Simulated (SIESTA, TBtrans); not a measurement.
**Green-function transport: 17 atomic layers of InAs(001), As-terminated, between Mo(100) leads (relaxed at zero bias, lead layers held)**

A study of how the conductance of 17 atomic layers of InAs(001), As-terminated, between Mo(100) leads (relaxed at zero bias, lead layers held) changes with the level of theory. The current runs along the third cell vector; the first and last atoms are layers of the leads.

Main program and level: SIESTA 5.4.2 and TBtrans 5.4.2; PBE, numerical atomic orbitals (DZP), PseudoDojo norm-conserving files converted to PSML; other levels are named step by step, in the first sound run; inputs show where later runs differ.

### 1. Set-up

The cell holds 43 atoms: 26 Mo, 9 As and 8 In. Cell: a = 4.469 Å, b = 4.469 Å, c = 46.660 Å, α = 90.0°, β = 90.0°, γ = 90.0°. Regions: left electrode layer, 8 atoms (8 Mo); scattering region, 27 atoms (10 Mo, 9 As and 8 In); right electrode layer, 8 atoms (8 Mo). The structure's axis is c.

### 2. Relaxing the channel

Contact distances set the coupling to the leads, so they are relaxed before any transport step; the lead layers are held so that they stay copies of the electrode cell.

File RELAX.fdf:

```
SystemLabel RELAX
NumberOfAtoms 43
NumberOfSpecies 3
%block ChemicalSpeciesLabel
  1 42 Mo
  2 33 As
  3 49 In
%endblock ChemicalSpeciesLabel
LatticeConstant 1.0 Ang
%block LatticeVectors
  4.468915 0.000000 0.000000
  0.000000 4.468915 0.000000
  0.000000 0.000000 46.659815
%endblock LatticeVectors
AtomicCoordinatesFormat Ang
%block AtomicCoordinatesAndAtomicSpecies
  0.000000 0.000000 0.790000 1
  2.234457 2.234457 0.790000 1
  2.234457 0.000000 2.370000 1
  0.000000 2.234457 2.370000 1
  0.000000 0.000000 3.950000 1
  2.234457 2.234457 3.950000 1
  2.234457 0.000000 5.530000 1
  0.000000 2.234457 5.530000 1
  0.000000 0.000000 7.110000 1
  2.234457 2.234457 7.110000 1
  2.234457 0.000000 8.690000 1
  0.000000 2.234457 8.690000 1
  0.000000 0.000000 10.393907 2
  2.234457 0.000000 11.912157 3
  2.234457 2.234457 13.430407 2
  0.000000 2.234457 14.948657 3
  0.000000 0.000000 16.466907 2
  2.234457 0.000000 17.985157 3
  2.234457 2.234457 19.503407 2
  0.000000 2.234457 21.021657 3
  0.000000 0.000000 22.539907 2
  2.234457 0.000000 24.058157 3
  2.234457 2.234457 25.576407 2
  0.000000 2.234457 27.094657 3
  0.000000 0.000000 28.612907 2
  2.234457 0.000000 30.131157 3
  2.234457 2.234457 31.649407 2
  0.000000 2.234457 33.167657 3
  0.000000 0.000000 34.685907 2
  2.234457 0.000000 36.389815 1
  0.000000 2.234457 36.389815 1
  0.000000 0.000000 37.969815 1
  2.234457 2.234457 37.969815 1
  2.234457 0.000000 39.549815 1
  0.000000 2.234457 39.549815 1
  0.000000 0.000000 41.129815 1
  2.234457 2.234457 41.129815 1
  2.234457 0.000000 42.709815 1
  0.000000 2.234457 42.709815 1
  0.000000 0.000000 44.289815 1
  2.234457 2.234457 44.289815 1
  2.234457 0.000000 45.869815 1
  0.000000 2.234457 45.869815 1
%endblock AtomicCoordinatesAndAtomicSpecies
XC.Functional GGA
XC.Authors PBE
PAO.BasisSize DZP
PAO.EnergyShift 0.01 Ry
PAO.SplitNorm 0.15
Mesh.Cutoff 200 Ry
ElectronicTemperature 1200 K
Spin non-polarized
MaxSCFIterations 100
SCF.MustConverge false
SCF.DM.Tolerance 0.001
SCF.H.Tolerance 0.01 eV
SCF.Mixer.Method Pulay
SCF.Mixer.Weight 0.1
SCF.Mixer.History 8
WriteMullikenPop 1
%block kgrid.MonkhorstPack
  3 0 0 0.0
  0 3 0 0.0
  0 0 1 0.0
%endblock kgrid.MonkhorstPack
MD.TypeOfRun Broyden
MD.Steps 14
MD.MaxForceTol 0.1 eV/Ang
MD.MaxDispl 0.15 Ang
Geometry.Must.Converge false
WriteForces true
WriteMDXmol true
%block Geometry.Constraints
  atom [1 -- 8]
  atom [36 -- 43]
%endblock Geometry.Constraints
```

Started as:

```sh
$ OMP_NUM_THREADS=1 mpirun -n 4 siesta RELAX.fdf > relax.out
```

The program printed:

```text
[set-up: chosen lines alone; mixer, timer, moment and ruler lines and repeats of a warning are left out throughout]
                           *  WELCOME TO SIESTA  *
reinit: Reading from file RELAX.fdf
reinit: System Label: RELAX
Semicore shell(s) with  8 electrons included in the valence for Mo
Semicore shell(s) with 10 electrons included in the valence for As
Semicore shell(s) with 10 electrons included in the valence for In
%block PAO.Basis                 # Define Basis set
# WARNING: This information might be incomplete!
Mo                    5                    # Species label, number of l-shells
 n=4   0   1                         # n, l, Nzeta
   2.931
   1.000
 n=5   0   2                         # n, l, Nzeta
   7.780      5.825
   1.000      1.000
 n=4   1   1                         # n, l, Nzeta
   3.346
   1.000
 n=5   1   1                         # n, l, Nzeta
   7.780
   1.000
 n=4   2   2                         # n, l, Nzeta
   5.681      3.889
   1.000      1.000
As                    4                    # Species label, number of l-shells
 n=4   0   2                         # n, l, Nzeta
   4.878      3.442
   1.000      1.000
 n=4   1   2                         # n, l, Nzeta
   6.330      4.543
   1.000      1.000
 n=3   2   1                         # n, l, Nzeta
   2.547
   1.000
 n=4   2   1                         # n, l, Nzeta
   6.330
   1.000
In                    4                    # Species label, number of l-shells
 n=5   0   2                         # n, l, Nzeta
   6.130      4.466
   1.000      1.000
 n=5   1   2                         # n, l, Nzeta
   8.345      6.217
   1.000      1.000
 n=4   2   1                         # n, l, Nzeta
   3.597
   1.000
 n=5   2   1                         # n, l, Nzeta
   8.345
   1.000
%endblock PAO.Basis
siesta: System type = bulk
initatomlists: Number of atoms, orbitals, and projectors:     43   800   774
redata: Spin configuration                          = none
redata: Mesh Cutoff                                 =   200.0000 Ry
redata: Max. number of SCF Iter                     =      100
Total number of electrons:   603.000000
siesta: k-grid: Number of k-points = 5
  [ 1 -- 8 ]
  [ 36 -- 43 ]
                        Begin Broyden opt. move =      0
Attempting to read DM from file... Failed...
InitMesh: MESH = 40 x 40 x 400 = 640000
InitMesh: Mesh cutoff (required, used) =   200.000   203.112 Ry
[...]
iscf     Eharris(eV)        E_KS(eV)     FreeEng(eV)     dDmax    Ef(eV) dHmax(eV)
   scf:    1   -89040.522704   -89790.591007   -89791.436790  1.119928 -2.348198115.563087
   scf:    2   421439.887376    76201.969241    76200.508803  2.865253 -6.888558**********
   scf:    3   -78870.944751   -89777.062988   -89777.679474  2.994400 -2.867219134.086650
   scf:    4   -90096.641139   -90022.803050   -90023.503585  0.246231 -2.796886 62.865023
   scf:    5   -90112.057745   -90076.458558   -90077.104054  0.210783 -2.876012 41.265463
   scf:    6   -90113.774122   -90098.958373   -90099.621277  0.087494 -2.944063 25.549537
   scf:    7   -90092.419331   -90099.297828   -90099.966462  0.046254 -2.972495 24.716926
   scf:    8   -90090.955353   -90110.414156   -90111.271102  0.214030 -3.326170 19.174048
   scf:    9   -90111.857133   -90121.452829   -90122.309148  0.113615 -3.540949  8.909756
   scf:   10   -90117.239630   -90122.071650   -90122.997361  0.045093 -3.596740  7.420553
   scf:   11   -90122.939923   -90122.602257   -90123.528726  0.011507 -3.614350  5.793654
   scf:   12   -90122.721542   -90123.229001   -90124.134360  0.016308 -3.615796  1.717338
[... 119 or more further cycles, with the geometry moves between them ...]
   scf:    5   -90111.954062   -90120.508514   -90121.339216  0.034938 -3.509051 13.467974
   scf:    6   -90124.434783   -90122.931783   -90123.771806  0.010742 -3.516894  8.397302
   scf:    7   -90123.698488   -90123.364849   -90124.205412  0.006157 -3.527233  7.067304
   scf:    8   -90124.111262   -90123.781782   -90124.624944  0.004523 -3.538238  5.263211
   scf:    9   -90124.327874   -90124.086474   -90124.930647  0.003568 -3.553978  3.494106
   scf:   10   -90124.387650   -90124.296300   -90125.141201  0.005608 -3.574849  0.903613
   scf:   11   -90124.314881   -90124.313375   -90125.158490  0.002037 -3.584011  0.083101
   scf:   12   -90124.313445   -90124.313513   -90125.158650  0.000523 -3.584429  0.070118
   scf:   13   -90124.313754   -90124.313694   -90125.158823  0.000494 -3.584791  0.033310
   scf:   14   -90124.313888   -90124.313810   -90125.158904  0.000424 -3.584585  0.016920
   scf:   15   -90124.313910   -90124.313865   -90125.158913  0.000122 -3.584619  0.010109
   scf:   16   -90124.313873   -90124.313872   -90125.158920  0.000121 -3.584550  0.007764
SCF Convergence by DM+H criterion
max |DM_out - DM_in|         :     0.0001205078
max |H_out - H_in|      (eV) :     0.0077640449
SCF cycle converged after 16 iterations
[...]
siesta: E_KS(eV) =           -90124.3139
[...]
Max    0.072955    constrained
[...]
outcoor: Relaxed atomic coordinates (Ang):
[...]
siesta: Final energy (eV):
siesta:  Band Struct. =  -15985.236895
siesta:       Kinetic =   43482.627291
siesta:       Hartree =  192906.503617
siesta:         Edftu =       0.000000
siesta:       Eso     =       0.000000
siesta:    Ext. field =       0.000000
siesta:         Exch. =  -16343.651041
siesta:         Corr. =   -1117.740143
siesta:     Bulk bias =       0.000000
siesta:   Exch.-corr. =  -17461.391184
siesta:  Ion-electron = -431281.383090
siesta:       Ion-ion =  122229.329493
siesta:       Ekinion =       0.000000
siesta: D3 dispersion =       0.000000
siesta:         Total =  -90124.313872
siesta:         Fermi =      -3.584550
[...]
WARNING: BASIS_ENTHALPY and BASIS_HARRIS_ENTHALPY files are deprecated. They will be removed in future releases.
[...]
Job completed
Job completed
```

It took 12 min on 4 MPI ranks of Arm Neoverse V2, shared host; peak memory 1.4 GiB.

Relaxation path:

| step | energy less that of the first step (eV) |
| --- | --- |
| 1 | 0.0000 |
| 2 | -0.1938 |
| 3 | -0.7746 |
| 4 | -0.8207 |
| 5 | -0.9126 |
| 6 | -0.9010 |
| 7 | -0.9598 |
| 8 | -0.9651 |

The atoms that moved most (Å):

| atom | dx | dy | dz | length |
| --- | --- | --- | --- | --- |
| As29 | 0.000 | 0.000 | 0.391 | 0.391 |
| As13 | 0.000 | 0.000 | -0.375 | 0.375 |
| Mo30 | 0.000 | 0.000 | 0.109 | 0.109 |
| Mo12 | 0.000 | 0.000 | -0.096 | 0.096 |
| Mo31 | 0.000 | 0.000 | 0.067 | 0.067 |
| Mo11 | 0.000 | 0.000 | -0.049 | 0.049 |
| Mo35 | 0.000 | 0.000 | 0.045 | 0.045 |
| In16 | 0.000 | 0.000 | 0.045 | 0.045 |

Numbers from this step:

| Item | Value |
| --- | --- |
| free energy | -90125.1589 eV |
| Fermi energy | -3.585 eV |
| orbitals | 800 |
| largest force component on a free atom | 0.07296 eV/Å |
| geometry steps | 9 |

The path lists 8 of the run's 9 geometries; the energy of the last one is missing from the table. From the first geometry to the last the energy changes by -0.979 eV.

### 3. One principal layer of the lead

This step: PBE, numerical atomic orbitals (DZP), PseudoDojo norm-conserving files converted to PSML; periodic bulk run (SIESTA 5.4.2).

System of this step: principal layer of the lead. The cell holds 8 atoms: 8 Mo. Cell: a = 4.469 Å, b = 4.469 Å, c = 6.320 Å, α = 90.0°, β = 90.0°, γ = 90.0°. The structure's axis is c.

First the electrode alone: a periodic run of one principal layer, saved for the self-energies. Its Fermi level is the reference for all that follows.

File ELEC.fdf:

```
SystemLabel ELEC
NumberOfAtoms 8
NumberOfSpecies 3
%block ChemicalSpeciesLabel
  1 42 Mo
  2 33 As
  3 49 In
%endblock ChemicalSpeciesLabel
LatticeConstant 1.0 Ang
%block LatticeVectors
  4.468915 0.000000 0.000000
  0.000000 4.468915 0.000000
  0.000000 0.000000 6.320000
%endblock LatticeVectors
AtomicCoordinatesFormat Ang
%block AtomicCoordinatesAndAtomicSpecies
  0.000000 0.000000 0.790000 1
  2.234457 2.234457 0.790000 1
  2.234457 0.000000 2.370000 1
  0.000000 2.234457 2.370000 1
  0.000000 0.000000 3.950000 1
  2.234457 2.234457 3.950000 1
  2.234457 0.000000 5.530000 1
  0.000000 2.234457 5.530000 1
%endblock AtomicCoordinatesAndAtomicSpecies
XC.Functional GGA
XC.Authors PBE
PAO.BasisSize DZP
PAO.EnergyShift 0.01 Ry
PAO.SplitNorm 0.15
Mesh.Cutoff 300 Ry
ElectronicTemperature 300 K
Spin non-polarized
MaxSCFIterations 200
SCF.MustConverge true
SCF.DM.Tolerance 0.0001
SCF.H.Tolerance 0.001 eV
SCF.Mixer.Method Pulay
SCF.Mixer.Weight 0.05
SCF.Mixer.History 10
WriteMullikenPop 1
%block kgrid.MonkhorstPack
  6 0 0 0.0
  0 6 0 0.0
  0 0 16 0.0
%endblock kgrid.MonkhorstPack
Diag.ParallelOverK true
TS.HS.Save true
TS.DE.Save true
```

Started as:

```sh
$ OMP_NUM_THREADS=1 mpirun -n 4 siesta ELEC.fdf > periodic.lead.out
```

The program printed:

```text
[set-up: chosen lines alone; mixer, timer, moment and ruler lines and repeats of a warning are left out throughout]
                           *  WELCOME TO SIESTA  *
reinit: Reading from file ELEC.fdf
reinit: System Label: ELEC
Semicore shell(s) with  8 electrons included in the valence for Mo
Semicore shell(s) with 10 electrons included in the valence for As
Semicore shell(s) with 10 electrons included in the valence for In
%block PAO.Basis                 # Define Basis set
# WARNING: This information might be incomplete!
Mo                    5                    # Species label, number of l-shells
 n=4   0   1                         # n, l, Nzeta
   2.931
   1.000
 n=5   0   2                         # n, l, Nzeta
   7.780      5.825
   1.000      1.000
 n=4   1   1                         # n, l, Nzeta
   3.346
   1.000
 n=5   1   1                         # n, l, Nzeta
   7.780
   1.000
 n=4   2   2                         # n, l, Nzeta
   5.681      3.889
   1.000      1.000
As                    4                    # Species label, number of l-shells
 n=4   0   2                         # n, l, Nzeta
   4.878      3.442
   1.000      1.000
 n=4   1   2                         # n, l, Nzeta
   6.330      4.543
   1.000      1.000
 n=3   2   1                         # n, l, Nzeta
   2.547
   1.000
 n=4   2   1                         # n, l, Nzeta
   6.330
   1.000
In                    4                    # Species label, number of l-shells
 n=5   0   2                         # n, l, Nzeta
   6.130      4.466
   1.000      1.000
 n=5   1   2                         # n, l, Nzeta
   8.345      6.217
   1.000      1.000
 n=4   2   1                         # n, l, Nzeta
   3.597
   1.000
 n=5   2   1                         # n, l, Nzeta
   8.345
   1.000
%endblock PAO.Basis
siesta: System type = bulk
initatomlists: Number of atoms, orbitals, and projectors:      8   152   144
redata: Spin configuration                          = none
redata: Mesh Cutoff                                 =   300.0000 Ry
redata: Max. number of SCF Iter                     =      200
Total number of electrons:   112.000000
siesta: k-grid: Number of k-points = 312
Attempting to read DM from file... Failed...
InitMesh: MESH = 48 x 48 x 72 = 165888
InitMesh: Mesh cutoff (required, used) =   300.000   318.846 Ry
[...]
iscf     Eharris(eV)        E_KS(eV)     FreeEng(eV)     dDmax    Ef(eV) dHmax(eV)
   scf:    1   -15228.026392   -15282.080019   -15282.086068  0.473146 -1.941998  6.671241
   scf:    2   -15285.446603   -15283.779786   -15283.787186  0.041579 -2.069887  6.099442
   scf:    3   -15297.134639   -15292.533700   -15292.544712  0.371680 -3.377809  0.167185
   scf:    4   -15292.480397   -15292.524088   -15292.534600  0.028680 -3.270029  0.376602
   scf:    5   -15292.563736   -15292.546920   -15292.557836  0.012454 -3.362046  0.092857
   scf:    6   -15292.549168   -15292.548451   -15292.559475  0.004490 -3.390117  0.005574
   scf:    7   -15292.548478   -15292.548469   -15292.559480  0.000588 -3.388213  0.004340
   scf:    8   -15292.548470   -15292.548470   -15292.559481  0.000041 -3.388457  0.003493
   scf:    9   -15292.548469   -15292.548469   -15292.559481  0.000014 -3.388521  0.003238
mix: Pulay -- inversion failed, > SVD [rank/size] 3 / 8
   scf:   10   -15292.548465   -15292.548468   -15292.559484  0.000174 -3.389556  0.000514
   scf:   11   -15292.548468   -15292.548468   -15292.559484  0.000011 -3.389479  0.000284
SCF Convergence by DM+H criterion
max |DM_out - DM_in|         :     0.0000109131
max |H_out - H_in|      (eV) :     0.0002837423
SCF cycle converged after 11 iterations
[...]
siesta: E_KS(eV) =           -15292.5485
[...]
Max    0.000007    constrained
[...]
siesta: Final energy (eV):
siesta:  Band Struct. =   -3197.837389
siesta:       Kinetic =    4821.119728
siesta:       Hartree =    1931.747087
siesta:         Edftu =       0.000000
siesta:       Eso     =       0.000000
siesta:    Ext. field =       0.000000
siesta:         Exch. =   -2067.482586
siesta:         Corr. =    -172.708916
siesta:     Bulk bias =       0.000000
siesta:   Exch.-corr. =   -2240.191502
siesta:  Ion-electron =   -9558.795292
siesta:       Ion-ion =  -10246.428489
siesta:       Ekinion =       0.000000
siesta: D3 dispersion =       0.000000
siesta:         Total =  -15292.548468
siesta:         Fermi =      -3.389479
[...]
WARNING: BASIS_ENTHALPY and BASIS_HARRIS_ENTHALPY files are deprecated. They will be removed in future releases.
[...]
Mulliken Atomic Populations:
Atom #   charge [q] valence [e]  Species
     1     0.000001   13.999999  Mo
     2    -0.000001   14.000001  Mo
     3     0.000000   14.000000  Mo
     4     0.000000   14.000000  Mo
     5     0.000001   13.999999  Mo
     6    -0.000001   14.000001  Mo
     7     0.000000   14.000000  Mo
     8     0.000000   14.000000  Mo
--------------------
 Total     0.000000
[...]
Job completed
Job completed
```

Wall time 30 s (4 MPI ranks); peak memory 0.93 GiB.

Numbers from this step:

```
free energy                                    : -15292.5595 eV
Fermi energy                                   : -3.389 eV
orbitals                                       : 152
largest coupling past the next principal layer : 4.31e-7 eV
```

SIESTA lists orbital radii in bohr. The longest on the lead's atoms, 7.78 bohr, is 4.12 Å, so two such orbitals overlap up to 8.23 Å; the nearest atoms of layers two apart are 8.21 Å apart. The projectors of the pseudopotentials let the Hamiltonian reach a little farther than the overlap.

The open system couples each principal layer to its neighbours alone. The stored Hamiltonian's elements past the next layer are 4.3e-7 eV at most, small enough to leave out.

(Continued in part 2 of 3.)

[Logs are printed without paths, hosts, clocks, repeated set-up lines and the standing remarks that a program may print on its own settings, such as how far it seeks lower states.]

[Hosts, paths, dates, database ids (printed as entryN), source tags and the programs' standing remarks are cut or masked in the printed files.]

[The hand estimate by Mott's formula is printed only where it lies within 25 % of the full integral.]
